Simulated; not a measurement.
# Simulated STM of Cr monolayer on Nb(110), started antiferromagnetic, part 3 of 5

Wanted: filled- and empty-state images of Cr monolayer on Nb(110), started antiferromagnetic.

Plane-wave DFT, PBE, built-in PAW (the session's first sound run).

So far, work function, upper face (eV): step 2 (relaxation) 3.94.

## (3) Band densities for the images (continued)

Level of this step: plane-wave DFT, PBE, built-in PAW; Tersoff-Hamann images.

Band density in the ca plane at fractional y = 0.000, with atoms of Nb and Cr within 0.2 Å of it.

Values in Å⁻³, 7 rows by 16 columns, each cell a mean:
```
0.04 0.02 0.02 0.02 0.05 0.03 0.01 0.01 0.07 0.14 0.01 0.00 0.00 0.00 0.00 0.00
0.01 0.01 0.02 0.01 0.02 0.01 0.01 0.02 0.01 0.02 0.01 0.00 0.00 0.00 0.00 0.00
0.01 0.02 0.04 0.02 0.02 0.02 0.03 0.04 0.01 0.01 0.01 0.00 0.00 0.00 0.00 0.00
0.01 0.04 0.06 0.03 0.01 0.02 0.05 0.06 0.01 0.01 0.00 0.00 0.00 0.00 0.00 0.00
0.01 0.01 0.03 0.02 0.02 0.02 0.02 0.03 0.01 0.01 0.01 0.00 0.00 0.00 0.00 0.00
0.02 0.01 0.02 0.01 0.03 0.01 0.01 0.01 0.01 0.03 0.01 0.00 0.00 0.00 0.00 0.00
0.05 0.02 0.02 0.03 0.06 0.04 0.01 0.01 0.09 0.20 0.01 0.00 0.00 0.00 0.00 0.00
```
Columns run along c (16.0 Å, from fractional 0.33 to 0.94 of the cell), rows up along a (4.7 Å). Atoms in or near the plane, at fractional coordinates: Nb at (0.41, 0.50), Nb at (0.50, 0.00), Nb at (0.59, 0.50), Cr at (0.68, 0.00).

Band density in the ca plane at fractional y = 0.000, with atoms of Nb and Cr within 0.2 Å of it.

Ten steps, logarithmic in the rise over the least value, from '0' (0.0 Å⁻³) to '9' (1.7 Å⁻³), each cell a mean:
```
55433222233455443322223689752100000000000000
54322222222344322332222355532100000000000000
32222233322333222233221123322100000000000000
22112343333333222334321122221100000000000000
22223454333332233345432222221100000000000000
22234555433322334555553222211100000000000000
22224554433322233455543222211100000000000000
22222453333333223345422222221100000000000000
32212333323333222233321122222100000000000000
43222233322344222333222234432100000000000000
54432222233355433322223577642100000000000000
55543222234555543322224799853100000000000000
```
Columns run along c (16.0 Å, from fractional 0.33 to 0.94 of the cell), rows up along a (4.7 Å). Atoms in or near the plane, at fractional coordinates: Nb at (0.41, 0.50), Nb at (0.50, 0.00), Nb at (0.59, 0.50), Cr at (0.68, 0.00).

By hand: a state at energy E under a flat barrier decays with κ = 0.512 √(barrier in eV) Å⁻¹. For the window at +0.3 V the mean barrier is 3.93 − (+0.15) = 3.78 eV, so κ = 1.00 Å⁻¹ for states at the zone centre; the fit gives 1.00 Å⁻¹. The two agree.

Over the biases and setpoints the corrugation runs from 0.0012 to 0.050 Å.

## (4) Another functional: hamiltonian.xc = "lda"

This step: plane-wave DFT, LDA, built-in PAW; Tersoff-Hamann images, but for the change named below.

The geometry is kept and the functional is LDA; other changes against the main runs: but for the change named below files.

Contents of input.yaml:

```yaml
crystal:
  lattice:
    - [4.6669047558, 0.0, 0.0]
    - [0.0, 3.3, 0.0]
    - [0.0, 0.0, 26.1203839893]
  atoms:
    - { symbol: Nb, position: [0.0, 0.0, 0.3254163493] }
    - { symbol: Nb, position: [0.5, 0.5, 0.3254163493] }
    - { symbol: Nb, position: [0.0, 0.5, 0.4147508851] }
    - { symbol: Nb, position: [0.5, 0.0, 0.4147508851] }
    - { symbol: Nb, position: [0.0, 0.0, 0.5046405409] }
    - { symbol: Nb, position: [0.5, 0.5, 0.5046405575] }
    - { symbol: Nb, position: [0.0, 0.5, 0.5946384038] }
    - { symbol: Nb, position: [0.5, 0.0, 0.594638421] }
    - { symbol: Cr, position: [0.0, 0.0, 0.6750540191], spin: 3.0 }
    - { symbol: Cr, position: [0.5, 0.5, 0.6750540347], spin: -3.0 }
magnetization:
  spin_polarized: true
kpoints:
  mp_grid: { grid: [14, 18, 1] }
hamiltonian:
  xc: lda
scf:
  occupations: { method: fermi_dirac, width: 0.05 }
  convergence: { dr2_threshold: 1.0e-09 }
  n_extra_bands: 22
efield:
  axis: 3
  dipole_correction: true
  ramp_position: 0.97
  ramp_width: 0.06
output:
  band_densities: [{ e_range: [-1.0, 0] }, { e_range: [0, 1.0] }]
  write_potential: true
  write_density: true
  volumetric_format: npy
```

Launch:

```
$ dft run input.yaml --threads 8 --pin off --max-ram 12288MiB --backend cpu --events-out ev --progress --plain --runs-dir out
```

Numbers of over 12 decimals in the logs are rounded to 6 here.

The log of the run:

```text
[...]
Crystal: 10 atoms, lattice volume = 402.274 Å³
Basis set: ecut = 420 eV, 7915 PW (Γ)
Bands: 88, of which v1, the nominal top of the filled ones, is band 66 counted from 1 (65 counted from 0)
Symmetry: 4 space group operations
k-points: 80 of 252
[...]
Starting moments: Σ|m| = 6 μB on 2 of 10 sites
[...]
SCF iter   1: F=—  HF=-42188.957450 eV  |F-HF|=—  |Δ(HF+E_count)|=         —  Δρ=4.23e-2 (↑4.23e-2 ↓4.23e-2)  dr2=1.51e2  dr2_m=4.79e-1  M=-0.000 μB ∫|m|=5.090 μB  β_m=0.30  ethr=3.10e-3  p=-0.000 e·Å  D=-2.39e-7 V/Å  ΔV_dip=0.00 eV  dr2_dipole=2.66e0  V_vac-E_F(+/−)=7.10/7.10 eV  ⟨swp⟩=8.8  Hψ=66906  notcnv=0  defer=342
[...]
SCF iter  16: F=-42180.015425 eV  HF=-42180.015425 eV  |F-HF|=9.46e-11  |Δ(HF+E_count)|=   6.18e-9  Δρ=4.56e-8 (↑4.49e-8 ↓4.56e-8)  dr2=4.06e-11  dr2_m=1.60e-12  M=-0.000 μB ∫|m|=6.624 μB  ethr=1.00e-12  p=0.046 e·Å  D=2.09e-2 V/Å  ΔV_dip=-0.55 eV  dr2_dipole=2.69e-13  V_vac-E_F(+/−)=4.25/4.80 eV  ⟨swp⟩=1.2  Hψ=30126  notcnv=0
SCF 1 converged in 16 iterations: F = -42180.015425 eV  dr2 = 4.06e-11
[...]
SCF converged after 16 iterations
Magnetization: -0.0000 μB (66.0000 up, 66.0000 down)
Absolute magnetization: 6.6277 μB (∫|ρ↑−ρ↓|, with the PAW one-centre terms)
[...]
Per-site moments (μB) at R_I (Å): [(0.00855338, 1.178877), (-0.0085534, 1.178877), (0.00832513, 1.178877), (-0.00832518, 1.178877), (-0.052133, 1.178877), (0.052133, 1.178877), (-0.170033, 1.101811), (0.170033, 1.101811), (2.705185, 1.101811), (-2.705185, 1.101811)]
Free energy (F): -42180.015425 eV
[...]
Internal energy: -42179.900462 eV  (E = F + TS)
E sigma→0 (E₀):  -42179.957944 eV
Entropy (-TS):   -0.114962 eV (-11.496 meV/atom)
Fermi energy:    4.895736 eV
Dipole field:    D = 0.020896 V/Å  (p = 0.046454 e·Å, saw-weighted, corrected)
Work function:   Φ+ = 4.2510 eV   Φ− = 4.7968 eV
[...]
--- Band table (eV; the first three rows and the last of 160) ---
  k-point 0 ↑: bands = [... 62 lower, 4.8749, 4.9549, 4.9724, 5.0595, 5.6217, 5.7075, 5.8738, 6.0228, ... 18 higher]
  k-point 1 ↑: bands = [... 62 lower, 4.7563, 4.9031, 4.9589, 5.0519, 5.5651, 5.6407, 5.8382, 5.9966, ... 18 higher]
  k-point 2 ↑: bands = [... 62 lower, 4.5345, 4.7135, 4.9225, 5.0324, 5.4303, 5.4639, 5.7329, 5.9565, ... 18 higher]
  k-point 79 ↓: bands = [... 62 lower, 4.8013, 4.9233, 5.1263, 5.8016, 5.8080, 5.8577, 5.8842, 6.2028, ... 18 higher]
--- Band densities, each state counted as filled ---
  window                                       electrons  max residual (eV)  cut levels
  e_range: [-1, 0]                   8.234127 + 8.234127             3.4e-6           0
  e_range: [0, 1]                    4.726190 + 4.726190             4.6e-4           0
```

Run time: 3.2 min. Hardware: 8 threads of Arm Neoverse V2, shared host; peak memory 5.8 GiB.

Numbers from this step:

| Property | Result |
| --- | --- |
| energy at zero smearing | -42179.9579 eV |
| work function, upper face | 4.251 eV |
| work function, lower face | 4.797 eV |
| dipole along the normal | 0.04645 e·Å |
| decay constant at -1 V | 1.150 Å⁻¹ |
| decay constant at +1 V | 1.018 Å⁻¹ |
| step between the vacuum levels | -0.5458 eV |

Tip height over the top atom over a1 and a2. Constant current at the density 7.434e-04 e/Å^3, sample bias -1 V.

Ten even steps from '_' (2.991 Å) to '@' (3.007 Å):
```
__..++%%@@@@**--::--**@@@@%%++..
__..++%%@@%%**--::--**%%@@%%++..
__..++%%@@%%**--::--**%%@@%%++..
__..++%%@@%%**--..--**%%@@%%++..
__..++%%@@%%++--..--++%%@@%%++..
..::++%%@@%%++::..::++%%@@%%++::
..--++%%@@%%++..__..++%%@@%%++--
..--**%%@@%%++..__..++%%@@%%**--
::--**%%@@%%++..__..++%%@@%%**--
::--**%%@@%%++..__..++%%@@%%**--
::--**@@@@%%++..__..++%%@@@@**--
----**@@@@%%++..__..++%%@@@@**--
::--**@@@@%%++..__..++%%@@@@**--
::--**%%@@%%++..__..++%%@@%%**--
::--**%%@@%%++..__..++%%@@%%**--
..--**%%@@%%++..__..++%%@@%%**--
..--++%%@@%%++..__..++%%@@%%++--
..::++%%@@%%++::..::++%%@@%%++::
__..++%%@@%%++--..--++%%@@%%++..
__..++%%@@%%**--..--**%%@@%%++..
__..++%%@@%%**--::--**%%@@%%++..
__..++%%@@%%**--::--**%%@@%%++..
__..++%%@@@@**--::--**@@@@%%++..
__..++%%@@@@**------**@@@@%%++..
```
Columns: a1 from 0 to 0.938; rows upwards: a2 from 0 to 0.958.

Tip height over the top atom over a1 and a2. Constant current at the density 7.434e-04 e/Å^3, sample bias -1 V, tip polarisation 0.4 along the up spin.

Ten even steps from '0' (2.943 Å) to '9' (3.033 Å):
```
9999875434578999
9999865434568999
9999865333568999
9998764323467899
9988754323457889
8888753212357888
8887653111356788
8887643101346788
8877542101245778
7776542000245677
7776532000235677
7776532000235677
7776532000235677
7776542000245677
8877542101245778
8887643101346788
8887653111356788
8888753212357888
9988754323457889
9998764323467899
9999865333568999
9999865434568999
9999875434578999
9999875434578999
```
Columns: a1 from 0 to 0.938; rows upwards: a2 from 0 to 0.958.

Tip height over the top atom over a1 and a2. Constant current at the density 1.560e-03 e/Å^3, sample bias +1 V.

Ten even steps from '0' (2.975 Å) to '9' (3.018 Å):
```
9997642000246799
9987642101246789
8887643212346788
7777653323356777
6666654434456666
5556665555566655
3445666666666544
2335677777776533
1234678888876432
0124678999876421
0024679999976420
0024689999986420
0024679999976420
0124678999876421
1234678888876432
2335677777776533
3445666666666544
5556665555566655
6666654434456666
7777653323356777
8887643212346788
9987642101246789
9997642000246799
9998642000246899
```
Columns: a1 from 0 to 0.938; rows upwards: a2 from 0 to 0.958.

Tip height over the top atom over a1 and a2. Constant current at the density 1.560e-03 e/Å^3, sample bias +1 V, tip polarisation 0.4 along the up spin.

Ten even steps from '_' (2.92 Å) to '@' (3.09 Å):
```
@@@@%%##++--..______..--++##%%@@
@@@@%%##++--..______..--++##%%@@
@@@@%%##++--..______..--++##%%@@
@@%%%%**++--..______..--++**%%%%
%%%%##**==--..______..--==**##%%
######**==--..______..--==**####
####**++==::..______..::==++**##
******++==::..______..::==++****
****++==--::..______..::--==++**
**++++==--::..______..::--==++++
++++++==--::..______..::--==++++
++++++==--::..______..::--==++++
++++++==--::..______..::--==++++
**++++==--::..______..::--==++++
****++==--::..______..::--==++**
******++==::..______..::==++****
####**++==::..______..::==++**##
######**==--..______..--==**####
%%%%##**==--..______..--==**##%%
@@%%%%**++--..______..--++**%%%%
@@@@%%##++--..______..--++##%%@@
@@@@%%##++--..______..--++##%%@@
@@@@%%##++--..______..--++##%%@@
@@@@%%##++--..______..--++##%%@@
```
Columns: a1 from 0 to 0.938; rows upwards: a2 from 0 to 0.958.

Site moment by atom:

| atom | site moment (μB) |
| --- | --- |
| Nb1 | 0.01 |
| Nb2 | -0.01 |
| Nb3 | 0.01 |
| Nb4 | -0.01 |
| Nb5 | -0.05 |
| Nb6 | 0.05 |
| Nb7 | -0.17 |
| Nb8 | 0.17 |
| Cr9 | 2.71 |
| Cr10 | -2.71 |

The work function comes to 4.25 eV, +0.32 eV from the first level.

(Continued in part 4 of 5.)

[Logs are printed without paths, hosts, clocks, repeated set-up lines and the standing remarks that a program may print on its own settings, such as how far it seeks lower states.]

[Hosts, paths, dates, database ids (printed as entryN), source tags and the programs' standing remarks are cut or masked in the printed files.]
